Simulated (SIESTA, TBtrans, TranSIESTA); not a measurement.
# Green-function transport: CO in line between two Cu chains (relaxed at zero bias, lead layers held), part 4 of 4

Aim: the current through CO in line between two Cu chains (relaxed at zero bias, lead layers held) as the bias grows, with the potential solved under bias. The current runs along the third cell vector; the first and last atoms are layers of the leads.

SIESTA 5.4.2, TranSIESTA 5.4.2 and TBtrans 5.4.2; PBEsol, numerical atomic orbitals (DZP), PseudoDojo norm-conserving files converted to PSML; Green functions with half-infinite leads (the session's first sound run).

So far, transmission at the Fermi level: step 5 (T(E) at 0 V, case first run) 0.0289; step 7 (bias -0.3 V) 0.0216; step 9 (bias -0.6 V) 0.0191.

In doubt: a PseudoDojo file used here is known to give poor structures and forces, which bears on pressures, cells, forces and phonons.

## 10. The open system under bias, bias -0.9 V

This step: PBEsol, numerical atomic orbitals (DZP), PseudoDojo norm-conserving files converted to PSML; open system by non-equilibrium Green functions (TranSIESTA 5.4.2).

The bias moves on to -0.9 V from the last converged density.

DEV.fdf reads:

```
SystemLabel DEV
NumberOfAtoms 14
NumberOfSpecies 3
%block ChemicalSpeciesLabel
  1 29 Cu
  2 6 C
  3 8 O
%endblock ChemicalSpeciesLabel
LatticeConstant 1.0 Ang
%block LatticeVectors
  9.000000 0.000000 0.000000
  0.000000 9.000000 0.000000
  0.000000 0.000000 29.812900
%endblock LatticeVectors
AtomicCoordinatesFormat Ang
%block AtomicCoordinatesAndAtomicSpecies
  4.500000 4.500000 1.150000 1
  4.500000 4.500000 3.450000 1
  4.500000 4.500000 5.750000 1
  4.500000 4.500000 8.050000 1
  4.500000 4.500000 10.277214 1
  4.500000 4.500000 12.483426 1
  4.500000 4.500000 14.258934 2
  4.500000 4.500000 15.447326 3
  4.500000 4.500000 17.339666 1
  4.500000 4.500000 19.535959 1
  4.500000 4.500000 21.762900 1
  4.500000 4.500000 24.062900 1
  4.500000 4.500000 26.362900 1
  4.500000 4.500000 28.662900 1
%endblock AtomicCoordinatesAndAtomicSpecies
XC.Functional GGA
XC.Authors PBEsol
PAO.BasisSize DZP
PAO.EnergyShift 0.01 Ry
PAO.SplitNorm 0.15
Mesh.Cutoff 300 Ry
ElectronicTemperature 300 K
Spin non-polarized
MaxSCFIterations 120
SCF.MustConverge true
SCF.DM.Tolerance 0.002
SCF.H.Tolerance 0.03 eV
TS.SCF.DM.Tolerance 0.0001
TS.SCF.H.Tolerance 3.675e-04 Ry
SCF.Mixer.Method Pulay
SCF.Mixer.Weight 0.1
SCF.Mixer.History 4
WriteMullikenPop 1
%block kgrid.MonkhorstPack
  1 0 0 0.0
  0 1 0 0.0
  0 0 6 0.0
%endblock kgrid.MonkhorstPack
%block TS.Elecs
  Left
  Right
%endblock TS.Elecs
%block TS.Elec.Left
  HS ELEC.TSHS
  DM-init bulk
  chemical-potential Left
  semi-inf-direction -A3
  electrode-position 1
  bulk true
  Eta 0.0001 eV
  Out-of-core true
  tbt.Out-of-core false
%endblock TS.Elec.Left
%block TS.Elec.Right
  HS ELEC.TSHS
  DM-init bulk
  chemical-potential Right
  semi-inf-direction +A3
  electrode-position end -1
  bulk true
  Eta 0.0001 eV
  Out-of-core true
  tbt.Out-of-core false
%endblock TS.Elec.Right
%block TS.ChemPots
  Left
  Right
%endblock TS.ChemPots
%block TS.ChemPot.Left
  mu V/2
  contour.eq
    begin
      C-Left
      T-Left
    end
%endblock TS.ChemPot.Left
%block TS.Contour.C-Left
  part circle
  from -130.0 eV + V/2 to -10 kT + V/2
  points 40
  method g-legendre
%endblock TS.Contour.C-Left
%block TS.Contour.T-Left
  part tail
  from prev to inf
  points 10
  method g-fermi
%endblock TS.Contour.T-Left
%block TS.ChemPot.Right
  mu -V/2
  contour.eq
    begin
      C-Right
      T-Right
    end
%endblock TS.ChemPot.Right
%block TS.Contour.C-Right
  part circle
  from -130.0 eV - V/2 to -10 kT - V/2
  points 40
  method g-legendre
%endblock TS.Contour.C-Right
%block TS.Contour.T-Right
  part tail
  from prev to inf
  points 10
  method g-fermi
%endblock TS.Contour.T-Right
TS.Elecs.Neglect.Principal true
TS.Contours.Eq.Pole 2.5 eV
%block TS.Contours.nEq
  neq
%endblock TS.Contours.nEq
%block TS.Contour.nEq.neq
  part line
  from -|V|/2 - 5 kT to |V|/2 + 5 kT
  delta 0.02 eV
  method mid-rule
%endblock TS.Contour.nEq.neq
SaveElectrostaticPotential true
DM.UseSaveDM true
SolutionMethod transiesta
TS.Voltage -0.9 eV
TS.SCF.dQ.Converge false
TS.Contours.nEq.Eta 0.005 eV
```

Run with:

```sh
OMP_NUM_THREADS=1 mpirun -n 4 siesta DEV.fdf > main.scf-0.9.out
```

What it wrote:

```text
[...]
initatomlists: Number of atoms, orbitals, and projectors:     14   254   237
siesta: k-grid: Number of k-points = 4
ts: Voltage                                         =   -0.9000 Volts
Attempting to read DM, EDM from TSDE file... Succeeded...
InitMesh: MESH = 96 x 96 x 320 = 2949120
[...]
iscf     Eharris(eV)        E_KS(eV)     FreeEng(eV)     dDmax    Ef(eV) dHmax(eV)
[...]
ts-scf:    7   -74147.074958   -74147.067772   -74147.067772  0.000684 -4.094444  0.007891
ts-q:    85.676    75.546     0.403    75.546     0.411  0.367E-01
[...]
ts-q:    85.676    75.546     0.403    75.546     0.411  0.366E-01
ts-scf:   10   -74147.073855   -74147.073764   -74147.073764  0.000086 -4.094444  0.001898
[...]
SCF Convergence by DM+H criterion
max |DM_out - DM_in|         :     0.0000856541
max |H_out - H_in|      (eV) :     0.0018975509
     Q(TS) - Q(dev)          :     0.0365748493
SCF cycle converged after 10 iterations
Total charge                  [Q]  :    238.03657
Excess charge                [dQ]  :  3.65748E-02
siesta:         Total =  -62420.276283
siesta:         Fermi =      -4.094444
dhscf: Vacuum level (max, mean) =    0.545214    0.012079 eV
Job completed
```

The job ended after 12 s (4 MPI ranks of Arm Neoverse V1, shared host; peak memory 1.1 GiB).

Electrostatic, mean over the points within 1.5 Å of the atoms' projections. Potential energy less that at 0 V, bias -0.9 V against z:

| z (Å) | potential energy less that at 0 V, bias -0.9 V (eV) |
| --- | --- |
| 0 | -0.450 |
| 1 | -0.440 |
| 2 | -0.429 |
| 3 | -0.418 |
| 4 | -0.408 |
| 5 | -0.399 |
| 6 | -0.393 |
| 7 | -0.396 |
| 8 | -0.412 |
| 9 | -0.382 |
| 10 | -0.321 |
| 11 | -0.428 |
| 12 | -0.284 |
| 13 | -0.0708 |
| 14 | 0.0411 |
| 15 | 0.101 |
| 16 | 0.175 |
| 17 | 0.237 |
| 18 | 0.373 |
| 19 | 0.405 |
| 20 | 0.354 |
| 21 | 0.424 |
| 22 | 0.427 |
| 23 | 0.410 |
| 24 | 0.407 |
| 25 | 0.410 |
| 26 | 0.417 |
| 27 | 0.425 |
| 28 | 0.435 |
| 29 | 0.445 |

The open region is not held to a fixed charge; it ends 0.037 electron over neutrality, which can shift levels.

## 11. The series together

The runs compared:

| bias (V) | excess charge of the open region (e) |
| --- | --- |
| -0.9 | 0.0366 |
| -0.6 | 0.0346 |
| -0.3 | 0.0332 |

The runs together. Potential energy less that at 0 V against z:

| z (Å) | -0.9 (eV) | -0.6 (eV) | -0.3 (eV) |
| --- | --- | --- | --- |
| 0 | -0.450 | -0.300 | -0.150 |
| 1 | -0.440 | -0.293 | -0.147 |
| 2 | -0.429 | -0.286 | -0.143 |
| 3 | -0.418 | -0.279 | -0.140 |
| 4 | -0.408 | -0.272 | -0.136 |
| 5 | -0.399 | -0.267 | -0.134 |
| 6 | -0.393 | -0.263 | -0.132 |
| 7 | -0.396 | -0.266 | -0.133 |
| 8 | -0.412 | -0.277 | -0.139 |
| 9 | -0.382 | -0.256 | -0.129 |
| 10 | -0.321 | -0.208 | -0.101 |
| 11 | -0.428 | -0.279 | -0.135 |
| 12 | -0.284 | -0.196 | -0.100 |
| 13 | -0.0708 | -0.0630 | -0.0389 |
| 14 | 0.0411 | 0.00548 | -0.00798 |
| 15 | 0.101 | 0.0489 | 0.0153 |
| 16 | 0.175 | 0.103 | 0.0449 |
| 17 | 0.237 | 0.152 | 0.0735 |
| 18 | 0.373 | 0.249 | 0.124 |
| 19 | 0.405 | 0.278 | 0.142 |
| 20 | 0.354 | 0.242 | 0.123 |
| 21 | 0.424 | 0.282 | 0.141 |
| 22 | 0.427 | 0.284 | 0.141 |
| 23 | 0.410 | 0.273 | 0.136 |
| 24 | 0.407 | 0.271 | 0.135 |
| 25 | 0.410 | 0.273 | 0.137 |
| 26 | 0.417 | 0.278 | 0.139 |
| 27 | 0.425 | 0.284 | 0.142 |
| 28 | 0.435 | 0.290 | 0.145 |
| 29 | 0.445 | 0.296 | 0.148 |

## 12. Transmission and current under bias, bias -0.9 V

This step: PBEsol, numerical atomic orbitals (DZP), PseudoDojo norm-conserving files converted to PSML; open system by non-equilibrium Green functions (TBtrans 5.4.2).

TBT.fdf reads:

```
TS.Voltage -0.9 eV
%block TBT.k
  1 0 0 0.0
  0 1 0 0.0
  0 0 1 0.0
%endblock TBT.k
%block TBT.Contour.line
  from -2.0125 eV to 2.0125 eV
  delta 0.025 eV
  method mid-rule
%endblock TBT.Contour.line
TBT.T.Bulk true
TBT.DOS.Gf true
TBT.T.Eig 3
TBT.Elecs.Eta 0.0001 eV
TBT.DOS.A true
TBT.Current.Orb true
%include DEV.fdf
```

Run with:

```sh
OMP_NUM_THREADS=1 mpirun -n 4 tbtrans TBT.fdf > main.tbt-0.9.out
```

What it wrote:

```text
[set-up: chosen lines alone; mixer, timer, moment and ruler lines and repeats of a warning are left out throughout]
                           *  WELCOME TO TBtrans  *
reinit: Reading from file TBT.fdf
reinit: System Label: DEV
tbt: Number of transport k-points = 1
tbt: Electronic temperature (reference)             =  300.0000 K
tbt: Voltage                                        =   -0.9000 Volts
tbt:           >> Electrodes <<
tbt: >> Left
tbt:   Chemical shift                               =   -0.450000 eV
tbt:   Electronic temperature                       =  300.000000 K
[...]
tbt:   Chemical shift                               =    0.450000 eV
tbt:   Electronic temperature                       =  300.000000 K
tbt:   Electrode self-energy imaginary Eta          =  0.1000E-03 eV
ts:              >> TBtrans contour <<
 Left principal cell is perfect!
 Right principal cell is perfect!
Region (6): [A]-device
  [ 5 -- 10 ]
  [ 1 -- 4 ]
  [ 5 -- 6 ]
  [ 11 -- 14 ]
  [ 9 -- 10 ]
Region (3): [TRI] device region
tbt: [memory] sum of electrode and sparse: 1.022 MB
tbt: Estimated file size of DEV.TBT.nc: 4.893 MB
[...]
Currents (ensure entire Fermi function window):
Left -> Right, V [V] / I [A]: -.900000     V / -.739267E-06 A
Left -> Right, V [V] / P [W]: -.900000     V / -.300999E-06 W
```

Elapsed: 2.7 s, on 4 MPI ranks; peak memory 0.19 GiB.

One spin; bias -0.9 V. Transmission against energy, zero at the mean Fermi level:

| energy (eV) | transmission |
| --- | --- |
| -2.000 | 0.00458 |
| -1.900 | 0.00830 |
| -1.800 | 0.0135 |
| -1.700 | 0.0190 |
| -1.600 | 0.0313 |
| -1.525 | 0.0541 |
| -1.500 | 0.0537 |
| -1.400 | 0.0423 |
| -1.300 | 0.0229 |
| -1.200 | 0.00676 |
| -1.100 | 0.154 |
| -1.000 | 0.151 |
| -0.900 | 0.148 |
| -0.800 | 0.149 |
| -0.700 | 0.159 |
| -0.675 | 0.164 |
| -0.600 | 0.151 |
| -0.500 | 0.105 |
| -0.400 | 0.0270 |
| -0.300 | 0.0230 |
| -0.200 | 0.0205 |
| -0.100 | 0.0190 |
| 0.000 | 0.0181 |
| 0.100 | 0.0177 |
| 0.200 | 0.0177 |
| 0.300 | 0.0187 |
| 0.400 | 0.0215 |
| 0.500 | 0.0187 |
| 0.600 | 0.0174 |
| 0.700 | 0.0168 |
| 0.800 | 0.0164 |
| 0.900 | 0.0163 |
| 1.000 | 0.0163 |
| 1.100 | 0.0165 |
| 1.200 | 0.0167 |
| 1.300 | 0.0170 |
| 1.400 | 0.0174 |
| 1.500 | 0.0178 |
| 1.600 | 0.0182 |
| 1.700 | 0.0186 |
| 1.800 | 0.0190 |
| 1.900 | 0.0194 |
| 2.000 | 0.0198 |

The current is -1.48 μA for both spins, so I/V is 0.0212 G0. TBtrans prints one spin, half of that.

## 13. The series together

Results by setting:

| bias (V) | current (A, both spins) |
| --- | --- |
| -0.9 | -1.48e-6 |
| -0.6 | -1.03e-6 |
| -0.3 | -6.12e-7 |

The runs together. The transmission by energy, zero at the mean Fermi level:

| energy (eV) | -0.9 | -0.6 | -0.3 |
| --- | --- | --- | --- |
| -2.000 | 0.00458 | 0.00326 | 0.00197 |
| -1.800 | 0.0135 | 0.0102 | 0.00782 |
| -1.600 | 0.0313 | 0.0180 | 0.0128 |
| -1.525 | 0.0541 | 0.0203 | 0.0123 |
| -1.400 | 0.0423 | 0.0300 | 0.114 |
| -1.200 | 0.00676 | 0.124 | 0.111 |
| -1.000 | 0.151 | 0.123 | 0.126 |
| -0.825 | 0.148 | 0.146 | 0.131 |
| -0.800 | 0.149 | 0.146 | 0.131 |
| -0.675 | 0.164 | 0.145 | 0.134 |
| -0.600 | 0.151 | 0.144 | 0.138 |
| -0.400 | 0.0270 | 0.124 | 0.149 |
| -0.375 | 0.0258 | 0.114 | 0.149 |
| -0.200 | 0.0205 | 0.0216 | 0.103 |
| 0.000 | 0.0181 | 0.0191 | 0.0216 |
| 0.200 | 0.0177 | 0.0227 | 0.0218 |
| 0.400 | 0.0215 | 0.0188 | 0.0175 |
| 0.600 | 0.0174 | 0.0166 | 0.0162 |
| 0.800 | 0.0164 | 0.0161 | 0.0159 |
| 1.000 | 0.0163 | 0.0162 | 0.0161 |
| 1.200 | 0.0167 | 0.0166 | 0.0166 |
| 1.400 | 0.0174 | 0.0173 | 0.0173 |
| 1.600 | 0.0182 | 0.0181 | 0.0182 |
| 1.800 | 0.0190 | 0.0190 | 0.0190 |
| 2.000 | 0.0198 | 0.0198 | 0.0198 |

## 14. The I-V curve, case first run

This step: PBEsol, numerical atomic orbitals (DZP), PseudoDojo norm-conserving files converted to PSML; open system by non-equilibrium Green functions (SIESTA post-processed).

The currents of all voltages are gathered, beside the estimate that a fixed zero-bias T(E) would give.

The current through one cell, both spins by bias:

| bias (V) | self-consistent (μA) | from the zero-bias transmission (μA) |
| --- | --- | --- |
| 0.000 | 0 | 0 |
| -0.300 | -0.612 | -1.85 |
| -0.600 | -1.03 | -4.20 |
| -0.900 | -1.48 | -6.30 |

## 15. Self-consistent junction, 0 V: weight = 0.2 and history = 16

This step: PBEsol, numerical atomic orbitals (DZP), PseudoDojo norm-conserving files converted to PSML; open system by non-equilibrium Green functions (TranSIESTA 5.4.2).

Changed here: weight 0.2, history 16. The mixing changes the road to self-consistency and should leave the result alone.

DEV.fdf: that of step 10 with these lines changed.

```diff
@@ -39,3 +39,3 @@
 Spin non-polarized
-MaxSCFIterations 120
+MaxSCFIterations 200
 SCF.MustConverge true
@@ -44,6 +44,6 @@
 TS.SCF.DM.Tolerance 0.0001
-TS.SCF.H.Tolerance 3.675e-04 Ry
+TS.SCF.H.Tolerance 2.205e-04 Ry
 SCF.Mixer.Method Pulay
-SCF.Mixer.Weight 0.1
-SCF.Mixer.History 4
+SCF.Mixer.Weight 0.2
+SCF.Mixer.History 16
 WriteMullikenPop 1
@@ -138,3 +138,3 @@
 SolutionMethod transiesta
-TS.Voltage -0.9 eV
+TS.Voltage 0 eV
 TS.SCF.dQ.Converge false
```

Run with:

```sh
OMP_NUM_THREADS=1 mpirun -n 4 siesta DEV.fdf > main.v0.scf0.out
```

What it wrote:

```text
[...]
initatomlists: Number of atoms, orbitals, and projectors:     14   254   237
siesta: k-grid: Number of k-points = 4
ts: Voltage                                         =    0.0000 Volts
Attempting to read DM, EDM from TSDE file... Failed...
Attempting to read DM from file... Failed...
InitMesh: MESH = 96 x 96 x 320 = 2949120
[...]
iscf     Eharris(eV)        E_KS(eV)     FreeEng(eV)     dDmax    Ef(eV) dHmax(eV)
[...]
ts-scf:   17   -74147.224740   -74147.225216   -74147.225216  0.000221 -4.093515  0.064374
[...]
ts-q:    85.675    75.546     0.397    75.546     0.414  0.326E-01
ts-scf:   20   -74147.217968   -74147.216933   -74147.216933  0.000094 -4.093515  0.002248
[...]
SCF Convergence by DM+H criterion
max |DM_out - DM_in|         :     0.0000937545
max |H_out - H_in|      (eV) :     0.0022477715
     Q(TS) - Q(dev)          :     0.0325507435
SCF cycle converged after 20 iterations
Total charge                  [Q]  :    238.03255
Excess charge                [dQ]  :  3.25507E-02
siesta:         Total =  -62420.409764
siesta:         Fermi =      -4.093515
dhscf: Vacuum level (max, mean) =    0.167471   -0.003025 eV
Job completed
```

It took 30 s on 4 MPI ranks; peak memory 1.1 GiB.

Numbers from this step:

```
excess charge of the open region : 0.0326 e
```

The open region is not held to a fixed charge; it ends 0.033 electron over neutrality, which can shift levels.

## 16. Transmission at zero bias: weight = 0.2 and history = 16

This step: PBEsol, numerical atomic orbitals (DZP), PseudoDojo norm-conserving files converted to PSML; open system by non-equilibrium Green functions (TBtrans 5.4.2).

TBT.fdf: that of step 12 with these lines changed.

```diff
@@ -1,2 +1,2 @@
-TS.Voltage -0.9 eV
+TS.Voltage 0 eV
 %block TBT.k
```

Run with:

```sh
OMP_NUM_THREADS=1 mpirun -n 4 tbtrans TBT.fdf > main.v0.tbt0.out
```

What it wrote:

```text
[set-up: chosen lines alone; mixer, timer, moment and ruler lines and repeats of a warning are left out throughout]
                           *  WELCOME TO TBtrans  *
reinit: Reading from file TBT.fdf
reinit: System Label: DEV
tbt: Number of transport k-points = 1
tbt: Electronic temperature (reference)             =  300.0000 K
tbt: No applied bias
tbt:           >> Electrodes <<
tbt: >> Left
tbt:   Chemical shift                               =    0.000000 eV
tbt:   Electronic temperature                       =  300.000000 K
[...]
tbt:   Chemical shift                               =    0.000000 eV
tbt:   Electronic temperature                       =  300.000000 K
tbt:   Electrode self-energy imaginary Eta          =  0.1000E-03 eV
ts:              >> TBtrans contour <<
 Left principal cell is perfect!
 Right principal cell is perfect!
Region (6): [A]-device
  [ 5 -- 10 ]
  [ 1 -- 4 ]
  [ 5 -- 6 ]
  [ 11 -- 14 ]
  [ 9 -- 10 ]
Region (3): [TRI] device region
tbt: [memory] sum of electrode and sparse: 1.022 MB
tbt: Estimated file size of DEV.TBT.nc: 4.893 MB
[...]
Currents (ensure entire Fermi function window):
Left -> Right, V [V] / I [A]:  0.00000     V /  0.00000     A
Left -> Right, V [V] / P [W]:  0.00000     V /  0.00000     W
```

It took 2.7 s on 4 MPI ranks; peak memory 0.2 GiB.

This step gave:

```
transmission at the Fermi level : 0.02894
conductance                     : 0.05343 G₀
thermopower                     : 105.6 μV/K
```

One spin. Transmission against energy, zero at the Fermi level:

energy (eV), transmission and a bar:
```
   -2.000      0.001 
   -1.900      0.003 
   -1.800      0.006 #
   -1.700      0.008 #
   -1.600      0.009 #
   -1.575      0.209 ##############################
   -1.500      0.175 #########################
   -1.400      0.138 ####################
   -1.300      0.117 #################
   -1.200      0.108 ###############
   -1.100      0.142 ####################
   -1.000      0.132 ###################
   -0.900      0.125 ##################
   -0.800      0.124 ##################
   -0.700      0.127 ##################
   -0.600      0.134 ###################
   -0.500      0.145 #####################
   -0.400      0.159 #######################
   -0.300      0.176 #########################
   -0.200      0.188 ###########################
   -0.175      0.188 ###########################
   -0.100      0.172 #########################
    0.000      0.029 ####
    0.100      0.023 ###
    0.200      0.020 ###
    0.300      0.018 ##
    0.400      0.017 ##
    0.500      0.016 ##
    0.600      0.016 ##
    0.700      0.016 ##
    0.800      0.016 ##
    0.900      0.016 ##
    1.000      0.016 ##
    1.100      0.016 ##
    1.200      0.017 ##
    1.300      0.017 ##
    1.400      0.017 ##
    1.500      0.018 ##
    1.600      0.018 ###
    1.700      0.019 ###
    1.800      0.019 ###
    1.900      0.019 ###
    2.000      0.020 ###
```

The conductance is 0.0534 G0, within 0.5 % of that of the case first run. That is a thermal mean; T at the Fermi level itself gives 0.0289 G0. The thermopower is positive, since T(E) falls through the Fermi level.

## 17. Current against voltage, case weight 0.2, history 16

This step: PBEsol, numerical atomic orbitals (DZP), PseudoDojo norm-conserving files converted to PSML; open system by non-equilibrium Green functions (SIESTA post-processed).

Table of current through one cell, both spins by bias:

| bias (V) | self-consistent (μA) | from the zero-bias transmission (μA) |
| --- | --- | --- |
| 0.000 | 0 | 0 |
| -0.300 | -0.612 | -1.85 |
| -0.600 | -1.03 | -4.19 |

## 18. Results

* conductance, first run: 0.0534 G₀
* conductance, weight 0.2, history 16: 0.0534 G₀
* largest force component left on a free atom in the relaxation shown, at its settings: 0.0239 eV/Å
* current at -0.9 V, first run: -1.48 μA
* current at -0.6 V, weight 0.2, history 16: -1.03 μA

The junction conducts 0.0534 G0 at zero bias and carries -1.48 μA at -0.9 V. In the case first run the junction passes 3.0 % of what the lead's channels allow (their thermal mean is 1.80). A band edge or a sharp feature lies within a few thermal energies of the Fermi level, so the conductance differs from T(E_F), and it and the thermopower move with small shifts of the levels. At -0.9 V the self-consistent current is 0.23 times what the zero-bias transmission gives. A band edge of the lead lies within 0.04 eV of the Fermi level in the cases first run and weight 0.2, history 16, so small shifts move those values. In the first case T(E) lies between 0.024 and 0.17 within 0.08 eV of the Fermi level, so small shifts of the levels move the conductance much. The leads are evenly spaced chains of single atoms, an idealisation: real ones can dimerise or buckle, and some carry moments. Of the session's 19 records, 5 are not shown: repeated electrode runs and relaxations, cycles of the same form as earlier ones, some side tests of settings, or summaries that rest on unsound runs.

[Logs are printed without paths, hosts, clocks, repeated set-up lines and the standing remarks that a program may print on its own settings, such as how far it seeks lower states.]

[Hosts, paths, dates, database ids (printed as entryN), source tags and the programs' standing remarks are cut or masked in the printed files.]

[The hand estimate by Mott's formula is printed only where it lies within 25 % of the full integral.]
